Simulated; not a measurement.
# Vibrations at V_Zn-H2 in ZnO (P6_3mc)

Aim: the vibrational modes that V_Zn-H2 brings to ZnO (P6_3mc) at charge 0. Model: a cell of 96 host atoms with 1 Zn taken out and 2 H put in, relaxed beforehand.

Method: plane-wave PAW DFT, r2SCAN; finite-displacement force constants among the atoms nearest to a defect, the others at rest.

## Step 1: The structure

The cell holds 97 atoms: 47 Zn, 48 O and 2 H. Its edges and angles: a = 11.206 Å, b = 11.206 Å, c = 10.425 Å, α = 90.0°, β = 90.0°, γ = 120.0°. It derives from ZnO (space group P6_3mc). Nearest the centre at fractional (0.500, 0.333, 0.499): H96 at 1.07 Å, H97 at 1.07 Å, O82 at 1.94 Å, O66 at 1.94 Å, O12 at 2.00 Å, O57 at 2.01 Å, Zn85 at 3.08 Å, Zn77 at 3.17 Å.

The cell's shortest repeat is 10.4 Å.

## Step 2: Vibrational modes, charge 0

Forces under small displacements give the force constants. A mode that lives on the defect needs only the atoms around it, at up to six displacements each.

The 6 atoms nearest to the defect's starting centre are displaced in turn, the others stay at rest.

The input, phon.q0/input.yaml:

```yaml
crystal:
  lattice:
    - [9.70464805, 5.60298105, 0.0]
    - [-9.70464795, 5.60298122, 0.0]
    - [0.0, 0.0, 10.42521178]
  atoms:
    - { symbol: Zn, position: [0.00034385052, 0.16708918242, 0.24926781048] }
    - { symbol: Zn, position: [0.1666925258, 1.253261e-05, 0.2485099041] }
    - { symbol: Zn, position: [0.33673809432, 0.33552440805, 0.24231443888] }
[... 1 atom line left out ...]
    - { symbol: Zn, position: [0.16341223919, 0.1625667199, 0.50356726043] }
    - { symbol: Zn, position: [0.32924485168, -0.00327511259, 0.50357792004] }
[... 1 atom line left out ...]
    - { symbol: O, position: [0.16830950146, 0.16826413703, 0.19068456925] }
    - { symbol: O, position: [0.33489895996, 0.00160029559, 0.1905908695] }
[... 1 atom line left out ...]
    - { symbol: O, position: [0.16784475421, 0.00116476008, 0.43900661483] }
    - { symbol: O, position: [0.33226944961, 0.33773003058, 0.43910865531] }
[... 2 atom lines left out ...]
    - { symbol: Zn, position: [0.33675288422, 0.33342736224, 0.7476160561] }
[... 4 atom lines left out ...]
    - { symbol: O, position: [0.1656981869, 0.16637927115, 0.69069125602] }
    - { symbol: O, position: [0.33300885936, -0.00093788705, 0.69070586131] }
[... 8 atom lines left out ...]
    - { symbol: Zn, position: [0.33405555962, 0.51097862064, 0.50276159173] }
[... 14 atom lines left out ...]
    - { symbol: O, position: [0.33256969432, 0.50030516829, 0.68997291064] }
[... 3 atom lines left out ...]
    - { symbol: Zn, position: [0.50217083018, 0.16999553931, 0.24217897674] }
[... 1 atom line left out ...]
    - { symbol: Zn, position: [0.83438424117, 0.33534705073, 0.24821578149] }
    - { symbol: Zn, position: [0.67766812645, 0.167392281, 0.50276478942] }
[... 1 atom line left out ...]
    - { symbol: O, position: [0.50084062926, 0.3341490718, 0.18493874569] }
[... 2 atom lines left out ...]
    - { symbol: O, position: [0.50443641888, 0.16551271933, 0.4390074942] }
[... 1 atom line left out ...]
    - { symbol: O, position: [0.83546752015, 0.33466120772, 0.43805800616] }
    - { symbol: Zn, position: [0.50007126844, 0.17015126305, 0.74753957447] }
[... 1 atom line left out ...]
    - { symbol: Zn, position: [0.83328943374, 0.33466092227, 0.74918775004] }
[... 3 atom lines left out ...]
    - { symbol: O, position: [0.49534316903, 0.32873063051, 0.68550602301] }
    - { symbol: O, position: [0.66693431472, 0.16591176775, 0.68997347133] }
[... 4 atom lines left out ...]
    - { symbol: Zn, position: [0.50200261772, 0.66772474137, 0.2482288028] }
    - { symbol: Zn, position: [0.6666338406, 0.49995982926, 0.25246365056] }
[... 2 atom lines left out ...]
    - { symbol: Zn, position: [0.6654056152, 0.6595203982, 0.49741820516] }
    - { symbol: Zn, position: [0.8261358792, 0.49868606117, 0.49744924159] }
[... 3 atom lines left out ...]
    - { symbol: O, position: [0.50130916194, 0.66877432335, 0.4380642475] }
    - { symbol: O, position: [0.66325889618, 0.49659451459, 0.43658231588] }
[... 1 atom line left out ...]
    - { symbol: Zn, position: [0.50132423142, 0.66665409325, 0.74919085999] }
    - { symbol: Zn, position: [0.65952271046, 0.49288479424, 0.73912885062] }
[... 5 atom lines left out ...]
    - { symbol: O, position: [0.66659943492, 0.66674410916, 0.68770526971] }
    - { symbol: O, position: [0.83338135472, 0.49995073853, 0.68772367952] }
[... 3 atom lines left out ...]
    - { symbol: H, position: [0.41810537674, 0.35216010661, 0.47681243482] }
    - { symbol: H, position: [0.51874988835, 0.25139046067, 0.47647931096] }
  host:
    repeats: [2, 2, 2]
    atoms:
      - { symbol: Zn, position: [0.0, 0.33333333, 0.49821821] }
      - { symbol: Zn, position: [0.33333333, 0.0, 0.49821821] }
      # ... 10 more atoms of the perfect host
basis:
  ecutwfc: 500
  xc_grid: 2
hamiltonian:
  xc: r2scan
kpoints:
  mp_grid: { grid: [1, 1, 1] }
scf:
  occupations: { method: fermi_dirac, width: 0.01 }
  max_iter: 80
output: {}
checkpoint:
  read: "../q0.relax_smeared.run"
  write: "../phon.q0.run"
  compress: false
  write_wavefunctions: false
  write_every: 100000
phonons:
  supercell: [1, 1, 1]
  displaced_sites: [11, 56, 65, 81, 95, 96]
```

Launch:

```console
$ dft run input.yaml --threads 4 --pin off --max-ram 14131MiB --backend cpu --events-out ev --progress --plain --runs-dir out
```

Numbers of over 12 decimals in the logs are rounded to 6 here.

Output:

```text
[... repeated set-up lines and file paths are left out, and long positions are rounded to six places ...]
Warning: basis.xc_grid 2: finite-displacement phonons take 5 at the least, and a number is run as typed, so the frequencies can be off [figures from the program's tests cut]
Engine: dft, aarch64-unknown-linux-gnu
Pseudopotentials: kind: paw
Pseudopotential: Zn, paw, valence charge 12, recommended cutoff 500 eV (meta_gga), Zn.paw
Pseudopotential: O, paw, valence charge 6, recommended cutoff 500 eV (meta_gga), O.paw
Pseudopotential: H, paw, valence charge 1, recommended cutoff 500 eV (meta_gga), H.paw
Functional definition: r2SCAN
  parameter k0 = 0.174
  parameter k1 = 0.065
  parameter a1 = 4.9479
  exchange = r2scan_x(k0 = k0, k1 = k1, a1 = a1)
  correlation = r2scan_c
Crystal: 97 atoms, lattice volume = 1133.741 Å³
Basis set: ecut = 500 eV, 28701 PW (Γ), exchange–correlation on 180×180×160 points (8 copies of the dense FFT grid, shifted against one another)
Bands: 524, of which v1, the nominal top of the filled ones, is band 427 counted from 1 (426 counted from 0)
Symmetry: 1 space group operations
k-points: 1
Non-local potential: Zn, projectors of the file, l = 0: 2, l = 1: 2, l = 2: 3, l = 3: 1
Non-local potential: O, projectors of the file, l = 0: 2, l = 1: 2, l = 2: 1
Non-local potential: H, projectors of the file, l = 0: 2, l = 1: 1
PAW form: soft (Blöchl's): semilocal exchange-correlation on the pseudo side does not see the compensation charge
PAW frozen core: Zn, regenerated for the run's functional (the file was generated under x = pbe(κ = 0.804, μ = 0.219515), c = pbe(β = 0.066725))
PAW frozen core: O, regenerated for the run's functional (the file was generated under x = pbe(κ = 0.804, μ = 0.219515), c = pbe(β = 0.066725))
PAW one-centre angular grid: Zn, 590 points (default); XC on 261 of its mesh's 2673 points in the sphere
PAW one-centre angular grid: O, 302 points (default); XC on 160 Gauss nodes
PAW one-centre angular grid: H, 302 points (default); XC on 160 Gauss nodes
Initial density: read from a saved state, or passed on in memory by an earlier SCF of this step, an earlier step, the calling program or the single point that the run made first
Initial wavefunctions: those read from a saved state, or passed on in memory by an earlier step or the calling program
Functional: x = r2scan, c = r2scan; τ floored in thin density (d = 2e-4 eV/Å³)
iter 1 solved again at ethr=4.17e-12 eV; its pass at ethr=3.10e-3 eV (dr2=3.56e-8 eV) is discarded
SCF iter   1: F=—  HF=-183661.069595 eV  |F-HF|=—  |Δ(HF+E_count)|=         —  Δρ=1.24e-6  dr2=3.56e-8  dr2_τ=6.51e-10  ethr=4.17e-12  ⟨swp⟩=1.0  Hψ=1455  notcnv=0
preconditioner: auto → Resta (q_TF=auto, 2.602 Å⁻¹)  ε∞=6.7  [insulator: Δε(μ)=1.252 eV  Ē_g=13.512 eV  σ=0.010 eV  W_gap=1.00  n_scr=332 (ndim 8)  ℏωp=32.2 eV  f_vac=0.041  D(μ)=0.00/eV (n_scr^D=0)  ε∞_Penn≈6.7]
SCF iter   2: F=—  HF=-183661.069595 eV  |F-HF|=—  |Δ(HF+E_count)|=   1.78e-9  Δρ=8.83e-7  dr2=1.94e-8  dr2_τ=3.79e-10  ethr=4.17e-12  ⟨swp⟩=2.0  Hψ=573  notcnv=0
SCF iter   3: F=—  HF=-183661.069595 eV  |F-HF|=—  |Δ(HF+E_count)|=   3.49e-9  Δρ=6.89e-7  dr2=3.60e-9  dr2_τ=5.41e-10  ethr=2.27e-12  ⟨swp⟩=3.0  Hψ=952  notcnv=0
SCF iter   4: F=—  HF=-183661.069595 eV  |F-HF|=—  |Δ(HF+E_count)|=   1.69e-9  Δρ=1.12e-7  dr2=1.05e-10  dr2_τ=2.18e-10  ethr=1.00e-12  ⟨swp⟩=2.0  Hψ=949  notcnv=0
SCF iter   5: F=-183661.069595 eV  HF=-183661.069595 eV  |F-HF|=1.16e-10  |Δ(HF+E_count)|=  2.33e-10  Δρ=4.46e-8  dr2=2.73e-11  dr2_τ=1.13e-12  ethr=1.00e-12  ⟨swp⟩=5.0  Hψ=1762  notcnv=0
SCF 1 converged in 5 iterations: F = -183661.069595 eV  dr2 = 2.73e-11
[...]
SCF 2 converged in 2 iterations: F = -183661.069595 eV  dr2 = 1.40e-11
[...]
SCF 3 converged in 10 iterations: F = -183661.069516 eV  dr2 = 1.13e-12
[...]
SCF 8 converged in 5 iterations: F = -183661.069530 eV  dr2 = 3.56e-12
[...]
SCF 9 converged in 9 iterations: F = -183661.069513 eV  dr2 = 3.89e-12
[...]
SCF 10 converged in 4 iterations: F = -183661.069520 eV  dr2 = 2.69e-12
[...]
SCF 11 converged in 10 iterations: F = -183661.069547 eV  dr2 = 7.46e-13
[...]
SCF 12 converged in 4 iterations: F = -183661.069544 eV  dr2 = 3.38e-12
[...]
SCF 13 converged in 9 iterations: F = -183661.069548 eV  dr2 = 4.71e-12
[...]
SCF 14 converged in 4 iterations: F = -183661.069589 eV  dr2 = 3.44e-12
[...]
SCF 34 converged in 5 iterations: F = -183661.069548 eV  dr2 = 2.44e-12
[...]
SCF 35 converged in 9 iterations: F = -183661.069569 eV  dr2 = 2.08e-12
[...]
SCF 36 converged in 5 iterations: F = -183661.069582 eV  dr2 = 5.52e-12
[...]
SCF 37 converged in 9 iterations: F = -183661.069537 eV  dr2 = 2.92e-12
[...]
SCF 38 converged in 5 iterations: F = -183661.069561 eV  dr2 = 3.10e-12
SCF converged after 2 iterations
Free energy (F): -183661.069595 eV
Harris-Foulkes:  -183661.069595 eV  (|F-HF|=5.82e-11)
Internal energy: -183661.069595 eV  (E = F + TS)
E sigma→0 (E₀):  -183661.069595 eV
Fermi energy:    7.476747 eV
--- Per-component energies (eV) ---
  E_band       = 1024.657894
  E_kinetic    = 14606.163686
  E_local      = -95732.525093  (includes V_loc(G=0)·N_el)
  E_nonlocal   = 31604.223944
  E_hartree    = 39527.997885
  E_xc         = -9319.365432
  E_vxc        = -7549.964526  (∫ρ·V_xc dr)
  E_paw        = -94847.313567  (= ΣΔE_a)
  E_vpaw       = -21418.105595  (= ΣTr[D̂ρ^β])
  E_aug_tail   = 0.043891  (compensation charges beyond the density's cutoff)
  E_vtau       = 458.826175  (kinetic-family band-sum trace: ∫τ·v_τ [+ j·A + Jᵃ·Aᵃ] dr)
  E_ewald      = -69490.178666
  E_core_change = -10.116244  (= ΣΔE_core)
  E_smearing   = -0.000000  (= −TS)
  E_closure    = -0.000000  (closes the sum)
  Σ components = -183661.069595   (vs F -183661.069595, Δ=0.00e0)
--- Forces (eV/Å), atoms counted from 1 ---
  atom   1  Zn     0.00036583    -0.00045282     0.00045095
  atom   2  Zn    -0.00022350     0.00148644     0.00377860
  [... 9 atoms left out ...]
  atom  12  O      0.00521282     0.00113857     0.00538254
  [... 44 atoms left out ...]
  atom  57  O     -0.00795473    -0.00234661     0.00189784
  [... 2 atoms left out ...]
  atom  60  Zn    -0.00179360     0.00012889    -0.00663278
  [... 5 atoms left out ...]
  atom  66  O     -0.00102496     0.00268380     0.00719435
  [... 9 atoms left out ...]
  atom  76  Zn     0.00105798    -0.00276339     0.00153627
  atom  77  Zn    -0.00136558    -0.00015533     0.00030632
  [... 4 atoms left out ...]
  atom  82  O     -0.00053401    -0.00263387    -0.00489486
  [... 2 atoms left out ...]
  atom  85  Zn    -0.00038837    -0.00110154    -0.00085595
  [... 10 atoms left out ...]
  atom  96  H     -0.00135875     0.00045966    -0.00825553
  atom  97  H      0.00216149     0.00368576    -0.00484430
  max |Σ_I F_I| component: 1.19e-1 eV/Å
--- Band table (eV) ---
  k-point 0: bands = ["-13.9201", "-13.7960", "-12.2691", "-11.9736", [... 516 left out ...] "17.0267", "17.0280", "17.0619", "17.0648"]
--- Phonons: 36 displaced members + reference (amplitude 0.0025 Å, Σ member SCF iterations 250) ---
  symmetry images taken by strict's conditions (phonons.symmetry_images: auto; settled by no image being taken that strict refuses)
  force constants formed among 6 of 97 sites (O 11, O 56, O 65, O 81, H 95, H 96); the other 91 at rest. The modes move the named sites alone.
  the frequencies, the zero-point energy and the sums are of the block with the acoustic sum rule laid on its rows. Row sums over every site: 2.2e-1 eV/Å² at the most
  transpose residual: 4.4e-4 eV/Å²
  largest component of a force at the reference: 8.3e-3 eV/Å on a named site, 9.3e-3 eV/Å on a site at rest
  frequencies among the named sites at Γ of the cell (cm⁻¹): 254.23 288.74 308.75 326.28 334.93 362.20 376.38 389.68 505.20 506.71 524.84 524.89 684.10 789.79 856.10 1029.79 3571.24 3598.03
  unstable modes among the named sites: 0
  frequencies as built, with no sum rule (cm⁻¹): 253.58 288.56 308.40 325.90 331.60 358.93 375.71 389.32 505.01 506.82 524.60 524.97 683.60 789.46 859.01 1032.18 3572.39 3599.18
  zero-point energy: 0.944255 eV/cell   skipped modes (ω ≤ 0): 0
  not written: the harmonic force-constant file, the file of eigenvectors (these modes' are written with the force constants), the density of states and the dispersion, which are of every site
```

Run time: 16 min. Hardware: 4 threads of Arm Neoverse V2, shared host; peak memory 2.8 GiB.

The column dr2 measures how far the density is from self-consistency, as an energy; F and HF (Harris–Foulkes) agree once it is small.

Frequencies (cm⁻¹): 254, 289, 309, 326, 335, 362, 376, 390, 505, 507, 525, 525, 684, 790, 856, 1030, 3571, 3598.

The highest modes, neighbours within 0.3 cm⁻¹ together, with the atoms that hold the largest share of the mass-weighted motion:

```tsv
mode (cm⁻¹)	modes	mostly on	share
3598	1	2 H atoms	0.94
3571	1	2 H atoms	0.94
1030	1	2 H atoms	0.97
856	1	2 H atoms	0.95
790	1	2 H atoms	0.87
684	1	2 H atoms	0.78
525	2	2 O atoms	0.99
507	1	2 O atoms	0.99
505	1	O82	0.85
390	1	2 O atoms	0.97
376	1	2 O atoms	0.96
```

Displacements in the mode at 3598 cm⁻¹, the longest set to 1:

```tsv
atom	x	y	z
H97	-0.73	0.56	0.39
H96	0.68	0.52	0.36
O57	0.04	-0.04	-0.02
O12	-0.04	-0.03	-0.02
```

The same force constants with one atom's mass changed (harmonic; one of equivalent atoms and modes; a selection: the three modes with most weight on each atom were tried, and rows pass where the shift fits the atom's share).

```tsv
atom	mass (u)	new mass (u)	mode (cm⁻¹)	with the new mass (cm⁻¹)	old over new
O82	15.999	17.999	505	478	1.056
O82	15.999	17.999	309	301	1.026
```

## Step 3: Results

| Property | Result |
| --- | --- |
| atoms displaced | 6 |
| highest modes | 3598, 3571, 1030, 856 cm⁻¹ |
| highest mode lies on | 2 H atoms, share 0.94 |

What this shows: The highest mode among the displaced atoms lies at 3598 cm⁻¹, with a share of 0.94 on 2 H atoms. More than 3 % above the host's highest zone-centre mode (535 cm⁻¹, from a linear-response run of the host's unit cell, which may be at another functional or a lower cutoff, so it is good to some per cent) lie 3598 cm⁻¹ (2 H atoms), 3571 cm⁻¹ (2 H atoms), 1030 cm⁻¹ (2 H atoms), 856 cm⁻¹ (2 H atoms), 790 cm⁻¹ (2 H atoms), 684 cm⁻¹ (2 H atoms). A mode above the host's spectrum can't spread into the crystal, and holding atoms can only lower the highest mode, so that one is local unless the host has higher modes off the zone centre. In the relaxed cell the nearest neighbours of H97 are O57 at 0.97 Å, H96 at 1.95 Å and O66 at 2.41 Å. The highest mode is shared by several hydrogen atoms, so no shift for one replaced atom is given for it. Limits: harmonic modes at zero temperature, the far atoms held, one cell of 97 atoms sampled at the zone centre, and r2SCAN's own bond lengths, which move frequencies by a few per cent. The run warns that the grid of the exchange–correlation energy is coarse for finite displacements.

[Logs are printed without paths, hosts, clocks, repeated set-up lines and the standing remarks that a program may print on its own settings, such as how far it seeks lower states.]

[Hosts, paths, dates, database ids (printed as entryN), source tags and the programs' standing remarks are cut or masked in the printed files.]

[For some hosts the program warned that the k-mesh of the response run may be too coarse for force constants and the static dielectric constant; such warnings are not shown here.]
